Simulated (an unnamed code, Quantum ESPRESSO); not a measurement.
# Screening and band shifts of 1T-CaBr2, 1 layer, part 4 of 6

How does 1T-CaBr2, 1 layer respond to a gate-like field without added charge?

Quantum ESPRESSO 7.5; plane-wave DFT, PBE, GBRV ultrasoft pseudopotentials; geometry and cross-check by the unnamed code with PAW datasets.

So far. Step 6 (Self-consistent run: field 0.1 V/Å): The dipole goes from 0.0000 to 0.0369 e Å, 0.3691 e Å per V/Å. Step 7 (Potential by pp.x): The slope in the vacuum is 0.100 eV/Å for an applied 0.10 V/Å, as it should be.

## (8) Ground state: field 0.2 V/Å

Contents of f2.in:

```
&control
  prefix = 'f2'
  outdir = './out'
  pseudo_dir = './pseudo'
  calculation = 'scf'
  tprnfor = .true.
  tefield = .true.
  dipfield = .true.
/
&system
  ibrav = 0
  nat = 3
  ntyp = 2
  ecutwfc = 40
  ecutrho = 200
  occupations = 'smearing'
  smearing = 'fd'
  degauss = 0.004
  edir = 3
  emaxpos = 0.97
  eopreg = 0.04
  eamp = 0.00388938
/
&electrons
  conv_thr = 1e-09
  mixing_beta = 0.4
  electron_maxstep = 120
  mixing_mode = 'plain'
  startingpot = 'file'
/
ATOMIC_SPECIES
  Br  79.9040  br_pbe_v1.4.uspp.F.UPF
  Ca  40.0780  ca_pbe_v1.uspp.F.UPF
CELL_PARAMETERS angstrom
  4.27691347876075 0.00000000000000 -0.00000000000000
  -2.13845673938037 3.70391572239488 0.00000000000000
  -0.00000000000000 0.00000000000000 20.02392504320000
ATOMIC_POSITIONS crystal
  Br  0.666666666667 0.333333333333 0.421853319382
  Ca  0.000000000000 0.000000000000 0.500000015574
  Br  0.333333333333 0.666666666667 0.578146665044
K_POINTS automatic
  6 6 1 0 0 0
```

Launch:

```console
$ cp -r out/f0.save out/f2.save
$ OMP_NUM_THREADS=1 mpirun -n 4 pw.x -nk 2 -in f2.in > f2.out
```

Output:

```text
[banner, memory and clock lines left out]
Program PWSCF v.7.5 starts
[...]
number of electrons       =        24.00
     number of Kohn-Sham states=           16
     kinetic-energy cutoff     =      40.0000  Ry
     charge density cutoff     =     200.0000  Ry
[...]
number of k points=    20  Fermi-Dirac smearing, width (Ry)=  0.0040
[...]
Dense  grid:   102363 G-vectors     FFT dimensions: (  40,  40, 180)
[...]
The initial density is read from file :
[...]
negative rho (up, down):  4.906E-05 0.000E+00
[...]
Starting wfcs are   18 randomized atomic wfcs
[...]
negative rho (up, down):  4.867E-05 0.000E+00
[...]
estimated scf accuracy    <       0.00529732 Ry
[...]
negative rho (up, down):  4.876E-05 0.000E+00
[...]
estimated scf accuracy    <       0.00119478 Ry
[...]
negative rho (up, down):  4.879E-05 0.000E+00
[...]
estimated scf accuracy    <       0.00001958 Ry
[...]
negative rho (up, down):  4.881E-05 0.000E+00
[...]
estimated scf accuracy    <       0.00002524 Ry
[...]
negative rho (up, down):  4.888E-05 0.000E+00
[...]
estimated scf accuracy    <       0.00000258 Ry
[...]
negative rho (up, down):  4.891E-05 0.000E+00
[...]
estimated scf accuracy    <       0.00000003 Ry
[...]
negative rho (up, down):  4.892E-05 0.000E+00
[...]
estimated scf accuracy    <       0.00000005 Ry
[...]
negative rho (up, down):  4.893E-05 0.000E+00
[...]
Computed dipole along edir(3) :
        Dipole                0.1398 Ry au,          0.3552 Debye
        Dipole field          0.0008 Ry au,
        E field amplitude [Ha a.u.]:  3.8894E-03
        Potential amp.        0.2230 Ry
        Total length         36.3261 bohr
[...]
the Fermi energy is    -2.7510 ev
!    total energy              =    -169.07543735 Ry
     estimated scf accuracy    <          2.7E-10 Ry
     smearing contrib. (-TS)   =      -0.00000000 Ry
     internal energy E=F+TS    =    -169.07543735 Ry
[...]
one-electron contribution =    -521.04098196 Ry
     hartree contribution      =     261.64190465 Ry
     xc contribution           =     -64.25635437 Ry
     ewald contribution        =     154.58096677 Ry
     electric field correction =      -0.00097244 Ry
     convergence has been achieved in   8 iterations
     negative rho (up, down):  4.893E-05 0.000E+00
[...]
Total force =     0.005224     Total SCF correction =     0.000038
[...]
```

Numbers from this step:

| Item | Value |
| --- | --- |
| free energy | -2300.3885 eV |
| Fermi energy | -2.751 eV |
| dipole along the normal | 0.07395 e·Å |
| valence top, on the run's zero | -4.650 eV |
| conduction bottom, on the run's zero | 0.3673 eV |
| gap by band count | 5.018 eV |

The dipole goes from 0.0000 to 0.0740 e Å, 0.3698 e Å per V/Å.

## (9) Electrostatic potential

Contents of f2.pot.in:

```
&inputpp
  prefix = 'f2'
  outdir = './out'
  filplot = 'f2.pot.dat'
  plot_num = 11
/
```

Launch:

```console
$ OMP_NUM_THREADS=1 mpirun -n 4 pp.x -in f2.pot.in > f2.pot.out
```

Numbers from this step:

| Quantity | Value |
| --- | --- |
| slope of the potential above | 0.2000 eV/Å |
| upper vacuum line continued to the top atoms, over the valence top | 7.500 eV |
| slope of the potential below | 0.2000 eV/Å |
| lower vacuum line continued to the bottom atoms, over the valence top | 7.719 eV |

The slope in the vacuum is 0.200 eV/Å for an applied 0.20 V/Å, as it should be.

## (10) Bands along a path: field 0.2 V/Å

Contents of f2.bands.in:

```
&control
  prefix = 'f2.bands'
  outdir = './out'
  pseudo_dir = './pseudo'
  calculation = 'bands'
  tefield = .true.
  dipfield = .true.
/
&system
  ibrav = 0
  nat = 3
  ntyp = 2
  ecutwfc = 40
  ecutrho = 200
  occupations = 'smearing'
  smearing = 'fd'
  degauss = 0.004
  edir = 3
  emaxpos = 0.97
  eopreg = 0.04
  eamp = 0.00388938
  nbnd = 18
/
&electrons
  conv_thr = 1e-07
  mixing_beta = 0.4
  electron_maxstep = 120
  mixing_mode = 'local-TF'
/
ATOMIC_SPECIES
  Br  79.9040  br_pbe_v1.4.uspp.F.UPF
  Ca  40.0780  ca_pbe_v1.uspp.F.UPF
CELL_PARAMETERS angstrom
  4.27691347876075 0.00000000000000 -0.00000000000000
  -2.13845673938037 3.70391572239488 0.00000000000000
  -0.00000000000000 0.00000000000000 20.02392504320000
ATOMIC_POSITIONS crystal
  Br  0.666666666667 0.333333333333 0.421853319382
  Ca  0.000000000000 0.000000000000 0.500000015574
  Br  0.333333333333 0.666666666667 0.578146665044
K_POINTS crystal_b
4
  0.0000000000 0.0000000000 0.0000000000 14
  0.5000000000 0.0000000000 0.0000000000 14
  0.3333333333 0.3333333333 0.0000000000 14
  0.0000000000 0.0000000000 0.0000000000 1
```

Launch:

```console
$ cp -r out/f2.save out/f2.bands.save
$ cp out/f2.xml out/f2.bands.xml
$ OMP_NUM_THREADS=1 mpirun -n 4 pw.x -nk 4 -in f2.bands.in > f2.bands.out
```

Output:

```text
[banner, memory and clock lines left out]
Program PWSCF v.7.5 starts
[citation notice left out]

[...]
bravais-lattice index     =            0
     lattice parameter (alat)  =       8.0822  a.u.
     unit-cell volume          =    2140.6091 (a.u.)^3
     number of atoms/cell      =            3
     number of atomic types    =            2
     number of electrons       =        24.00
     number of Kohn-Sham states=           18
     kinetic-energy cutoff     =      40.0000  Ry
     charge density cutoff     =     200.0000  Ry
     Exchange-correlation= SLA  PW   PBE  PBE
                           (   1   4   3   4   0   0   0)

[...]
PseudoPot. # 1 for Br read from file:
     ./pseudo/br_pbe_v1.4.uspp.F.UPF
     Pseudo is Ultrasoft + core correction, Zval =  7.0
     Generated by new atomic code, or converted to UPF format
     Using radial grid of  879 points,  6 beta functions with:
                l(1) =   0
                l(2) =   0
                l(3) =   1
                l(4) =   1
                l(5) =   2
                l(6) =   2
     Q(r) pseudized with  8 coefficients,  rinner =    1.100   1.100   1.100
                                                       1.100   1.100

     PseudoPot. # 2 for Ca read from file:
     ./pseudo/ca_pbe_v1.uspp.F.UPF
     Pseudo is Ultrasoft + core correction, Zval = 10.0
     Generated by new atomic code, or converted to UPF format
     Using radial grid of  845 points,  6 beta functions with:
                l(1) =   0
                l(2) =   0
                l(3) =   1
                l(4) =   1
                l(5) =   2
                l(6) =   2
     Q(r) pseudized with  8 coefficients,  rinner =    1.500   1.500   1.500
                                                       1.500   1.500

     atomic species   valence    mass     pseudopotential
     Br                7.00    79.90400     Br( 1.00)
     Ca               10.00    40.07800     Ca( 1.00)

     No symmetry found

[...]
number of k points=    43  Fermi-Dirac smearing, width (Ry)=  0.0040
[...]
Dense  grid:   102363 G-vectors     FFT dimensions: (  40,  40, 180)

     Smooth grid:    73113 G-vectors     FFT dimensions: (  36,  36, 160)

     The potential is recalculated from file :
     ./out/f2.bands.save/charge-density

     negative rho (up, down):  4.893E-05 0.000E+00

     Adding external electric field

     Computed dipole along edir(3) :
        Dipole                0.1398 Ry au,          0.3552 Debye
        Dipole field          0.0008 Ry au,

        E field amplitude [Ha a.u.]:  3.8894E-03
        Potential amp.        0.2230 Ry
        Total length         36.3261 bohr

     Starting wfcs are   18 randomized atomic wfcs

     Band Structure Calculation
     Davidson diagonalization with overlap

     ethr =  4.17E-10,  avg # of iterations = 44.5

     End of band structure calculation

          k = 0.0000 0.0000 0.0000 (  9107 PWs)   bands (ev):

   -43.4201 -24.4604 -24.3981 -24.3981 -17.4146 -17.0624  -6.2813  -5.3618
    -5.3618  -4.7717  -4.6505  -4.6505   0.6039   1.0726   1.0726   1.4717
     1.8446   2.1004

          k = 0.0357 0.0206 0.0000 (  9117 PWs)   bands (ev):

   -43.4200 -24.4601 -24.3991 -24.3983 -17.4113 -17.0624  -6.2760  -5.3832
    -5.3616  -4.7596  -4.6758  -4.6571   0.6394   1.0612   1.0859   1.4740
     1.8279   2.0916

[...]
```

Band numbers count within the set of bands kept for display. The electronic bands at the labelled points (eV, zero at the highest filled level of the SCF mesh; v1 is the highest filled band, c1 the lowest empty one):

```csv
point,v4,v3,v2,v1,c1,c2,c3,c4
Γ,-0.71,-0.12,0.00,0.00,5.25,5.72,5.72,6.12
halfway,-0.70,-0.70,-0.25,-0.03,5.30,6.24,6.27,6.36
M,-0.66,-0.52,-0.51,-0.42,5.02,6.57,6.73,7.24
halfway,-0.93,-0.64,-0.51,-0.40,5.39,6.42,6.47,7.12
K,-1.31,-0.72,-0.52,-0.41,6.00,6.17,6.18,7.18
halfway,-0.80,-0.73,-0.36,-0.06,5.60,5.80,6.52,6.58
Γ,-0.71,-0.12,0.00,0.00,5.25,5.72,5.72,6.12
```

Upper empty bands that drop with the field can be states of the vacuum, held by the sawtooth; they depend on the cell's width.

Along this path the valence top lies at Γ and the conduction bottom at M.

## (11) Ground state: field 0.3 V/Å

f3.in is the input of step 8 with these lines changed:

```diff
@@ -1,3 +1,3 @@
 &control
-  prefix = 'f2'
+  prefix = 'f3'
   outdir = './out'
@@ -21,3 +21,3 @@
   eopreg = 0.04
-  eamp = 0.00388938
+  eamp = 0.00583407
 /
```

Launch:

```console
$ cp -r out/f0.save out/f3.save
$ OMP_NUM_THREADS=1 mpirun -n 4 pw.x -nk 2 -in f3.in > f3.out
```

Output:

```text
[banner, memory and clock lines left out]
Program PWSCF v.7.5 starts
[...]
number of electrons       =        24.00
     number of Kohn-Sham states=           16
     kinetic-energy cutoff     =      40.0000  Ry
     charge density cutoff     =     200.0000  Ry
[...]
number of k points=    20  Fermi-Dirac smearing, width (Ry)=  0.0040
[...]
Dense  grid:   102363 G-vectors     FFT dimensions: (  40,  40, 180)
[...]
The initial density is read from file :
[...]
negative rho (up, down):  4.906E-05 0.000E+00
[...]
Starting wfcs are   18 randomized atomic wfcs
[...]
negative rho (up, down):  4.838E-05 0.000E+00
[...]
estimated scf accuracy    <       0.01197058 Ry
[...]
negative rho (up, down):  4.839E-05 0.000E+00
[...]
estimated scf accuracy    <       0.00270675 Ry
[...]
negative rho (up, down):  4.862E-05 0.000E+00
[...]
estimated scf accuracy    <       0.00004556 Ry
[...]
negative rho (up, down):  4.861E-05 0.000E+00
[...]
estimated scf accuracy    <       0.00005856 Ry
[...]
negative rho (up, down):  4.870E-05 0.000E+00
[...]
estimated scf accuracy    <       0.00000713 Ry
[...]
negative rho (up, down):  4.875E-05 0.000E+00
[...]
estimated scf accuracy    <       0.00000005 Ry
[...]
negative rho (up, down):  4.876E-05 0.000E+00
[...]
estimated scf accuracy    <       0.00000017 Ry
[...]
negative rho (up, down):  4.876E-05 0.000E+00
[...]
Computed dipole along edir(3) :
        Dipole                0.2097 Ry au,          0.5329 Debye
        Dipole field          0.0012 Ry au,
        E field amplitude [Ha a.u.]:  5.8341E-03
        Potential amp.        0.3344 Ry
        Total length         36.3261 bohr
[...]
the Fermi energy is    -2.7625 ev
!    total energy              =    -169.07611680 Ry
     estimated scf accuracy    <          6.8E-10 Ry
     smearing contrib. (-TS)   =      -0.00000000 Ry
     internal energy E=F+TS    =    -169.07611680 Ry
[...]
one-electron contribution =    -521.03784589 Ry
     hartree contribution      =     261.63909284 Ry
     xc contribution           =     -64.25614226 Ry
     ewald contribution        =     154.58096677 Ry
     electric field correction =      -0.00218825 Ry
     convergence has been achieved in   8 iterations
     negative rho (up, down):  4.876E-05 0.000E+00
[...]
Total force =     0.007831     Total SCF correction =     0.000059
[...]
```

This step gave:

| Property | Result |
| --- | --- |
| free energy | -2300.3978 eV |
| Fermi energy | -2.763 eV |
| dipole along the normal | 0.1109 e·Å |
| valence top, on the run's zero | -4.628 eV |
| conduction bottom, on the run's zero | 0.3806 eV |
| gap by band count | 5.008 eV |

The dipole goes from 0.0000 to 0.1109 e Å, 0.3698 e Å per V/Å.

## (12) Potential by pp.x

Contents of f3.pot.in:

```
&inputpp
  prefix = 'f3'
  outdir = './out'
  filplot = 'f3.pot.dat'
  plot_num = 11
/
```

Launch:

```console
$ OMP_NUM_THREADS=1 mpirun -n 4 pp.x -in f3.pot.in > f3.pot.out
```

Numbers from this step:

```
slope of the potential above                                          : 0.3000 eV/Å
upper vacuum line continued to the top atoms, over the valence top    : 7.439 eV
slope of the potential below                                          : 0.3000 eV/Å
lower vacuum line continued to the bottom atoms, over the valence top : 7.768 eV
```

The slope in the vacuum is 0.300 eV/Å for an applied 0.30 V/Å, as it should be.

Each curve counts from the valence top of its own run.

The potential energy (potential at 0 V/Å) oscillates, so the rows of the table below give means over windows of 1 Å about each position, cut where the curve ends. Its maxima inside the range that stand out by 2 % of the span (Å: eV): 8.5: 8.73, 11.6: 8.73. Its minima: 7.9: 2.75, 10.0: -6.09, 12.1: 2.75.

The runs together. Potential energy against z; means over each step:

```csv
z (Å),potential at 0 V/Å (eV),potential at 0.1 V/Å (eV),potential at 0.2 V/Å (eV),potential at 0.3 V/Å (eV)
0,7.61,6.93,6.25,5.56
1,7.61,6.92,6.23,5.53
2,7.61,7.02,6.43,5.83
3,7.61,7.12,6.63,6.13
4,7.61,7.22,6.83,6.43
5,7.61,7.32,7.03,6.73
6,7.59,7.40,7.20,7.01
7,7.05,6.95,6.84,6.73
8,5.39,5.33,5.28,5.22
9,1.83,1.80,1.76,1.73
10,-4.44,-4.44,-4.45,-4.46
11,1.58,1.61,1.63,1.65
12,5.45,5.49,5.54,5.58
13,7.01,7.11,7.20,7.29
14,7.59,7.78,7.96,8.14
15,7.61,7.90,8.18,8.47
16,7.61,8.00,8.38,8.77
17,7.61,8.10,8.58,9.07
18,7.61,8.20,8.78,9.37
19,7.61,8.29,8.96,9.63
```

## (13) Bands along a path: field 0.3 V/Å

f3.bands.in is the input of step 10 with these lines changed:

```diff
@@ -1,3 +1,3 @@
 &control
-  prefix = 'f2.bands'
+  prefix = 'f3.bands'
   outdir = './out'
@@ -20,3 +20,3 @@
   eopreg = 0.04
-  eamp = 0.00388938
+  eamp = 0.00583407
   nbnd = 18
```

Launch:

```console
$ cp -r out/f3.save out/f3.bands.save
$ cp out/f3.xml out/f3.bands.xml
$ OMP_NUM_THREADS=1 mpirun -n 4 pw.x -nk 4 -in f3.bands.in > f3.bands.out
```

Output:

```text
[banner, memory and clock lines left out]
Program PWSCF v.7.5 starts
[citation notice left out]

[...]
bravais-lattice index     =            0
     lattice parameter (alat)  =       8.0822  a.u.
     unit-cell volume          =    2140.6091 (a.u.)^3
     number of atoms/cell      =            3
     number of atomic types    =            2
     number of electrons       =        24.00
     number of Kohn-Sham states=           18
     kinetic-energy cutoff     =      40.0000  Ry
     charge density cutoff     =     200.0000  Ry
     Exchange-correlation= SLA  PW   PBE  PBE
                           (   1   4   3   4   0   0   0)

[...]
PseudoPot. # 1 for Br read from file:
     ./pseudo/br_pbe_v1.4.uspp.F.UPF
     Pseudo is Ultrasoft + core correction, Zval =  7.0
     Generated by new atomic code, or converted to UPF format
     Using radial grid of  879 points,  6 beta functions with:
                l(1) =   0
                l(2) =   0
                l(3) =   1
                l(4) =   1
                l(5) =   2
                l(6) =   2
     Q(r) pseudized with  8 coefficients,  rinner =    1.100   1.100   1.100
                                                       1.100   1.100

     PseudoPot. # 2 for Ca read from file:
     ./pseudo/ca_pbe_v1.uspp.F.UPF
     Pseudo is Ultrasoft + core correction, Zval = 10.0
     Generated by new atomic code, or converted to UPF format
     Using radial grid of  845 points,  6 beta functions with:
                l(1) =   0
                l(2) =   0
                l(3) =   1
                l(4) =   1
                l(5) =   2
                l(6) =   2
     Q(r) pseudized with  8 coefficients,  rinner =    1.500   1.500   1.500
                                                       1.500   1.500

     atomic species   valence    mass     pseudopotential
     Br                7.00    79.90400     Br( 1.00)
     Ca               10.00    40.07800     Ca( 1.00)

     No symmetry found

[...]
number of k points=    43  Fermi-Dirac smearing, width (Ry)=  0.0040
[...]
Dense  grid:   102363 G-vectors     FFT dimensions: (  40,  40, 180)

     Smooth grid:    73113 G-vectors     FFT dimensions: (  36,  36, 160)

     The potential is recalculated from file :
     ./out/f3.bands.save/charge-density

     negative rho (up, down):  4.876E-05 0.000E+00

     Adding external electric field

     Computed dipole along edir(3) :
        Dipole                0.2097 Ry au,          0.5329 Debye
        Dipole field          0.0012 Ry au,

        E field amplitude [Ha a.u.]:  5.8341E-03
        Potential amp.        0.3344 Ry
        Total length         36.3261 bohr

     Starting wfcs are   18 randomized atomic wfcs

     Band Structure Calculation
     Davidson diagonalization with overlap

     ethr =  4.17E-10,  avg # of iterations = 43.9

     End of band structure calculation

          k = 0.0000 0.0000 0.0000 (  9107 PWs)   bands (ev):

   -43.4056 -24.4460 -24.3837 -24.3837 -17.4195 -17.0301  -6.2731  -5.3569
    -5.3569  -4.7532  -4.6278  -4.6278   0.5908   1.0866   1.0866   1.3595
     1.6692   1.9726

          k = 0.0357 0.0206 0.0000 (  9117 PWs)   bands (ev):

   -43.4056 -24.4457 -24.3847 -24.3838 -17.4164 -17.0300  -6.2678  -5.3783
    -5.3569  -4.7416  -4.6527  -4.6344   0.6254   1.0751   1.0999   1.3672
     1.6758   1.9396

[...]
```

This step gave:

| Property | Result |
| --- | --- |
| conduction bottom, on the run's zero | 0.3804 eV |

Band numbers count within the set of bands kept for display. The electronic bands at the labelled points (eV, zero at the highest filled level of the SCF mesh; v1 is the highest filled band, c1 the lowest empty one):

```csv
point,v4,v3,v2,v1,c1,c2,c3,c4
Γ,-0.73,-0.13,0.00,0.00,5.22,5.71,5.71,5.99
halfway,-0.72,-0.69,-0.25,-0.04,5.29,6.23,6.24,6.30
M,-0.70,-0.56,-0.48,-0.39,5.01,6.56,6.72,7.20
halfway,-0.96,-0.63,-0.54,-0.38,5.39,6.41,6.46,7.11
K,-1.30,-0.72,-0.55,-0.39,5.99,6.16,6.17,7.16
halfway,-0.82,-0.73,-0.36,-0.06,5.59,5.79,6.44,6.57
Γ,-0.73,-0.13,0.00,0.00,5.22,5.71,5.71,5.99
```

Upper empty bands that drop with the field can be states of the vacuum, held by the sawtooth; they depend on the cell's width.

Along this path the valence top lies at Γ and the conduction bottom at M.

[end of part 4 of 6]

[Logs are printed without paths, hosts, clocks, repeated set-up lines and the standing remarks that a program may print on its own settings, such as how far it seeks lower states.]

[Hosts, paths, dates, database ids (printed as entryN), source tags and the programs' standing remarks are cut or masked in the printed files.]

[Maps of the electrostatic potential energy from the unnamed code leave out the sawtooth potential of an applied field or a dipole correction, so their vacuum need not be flat; planar profiles and work functions include it.]
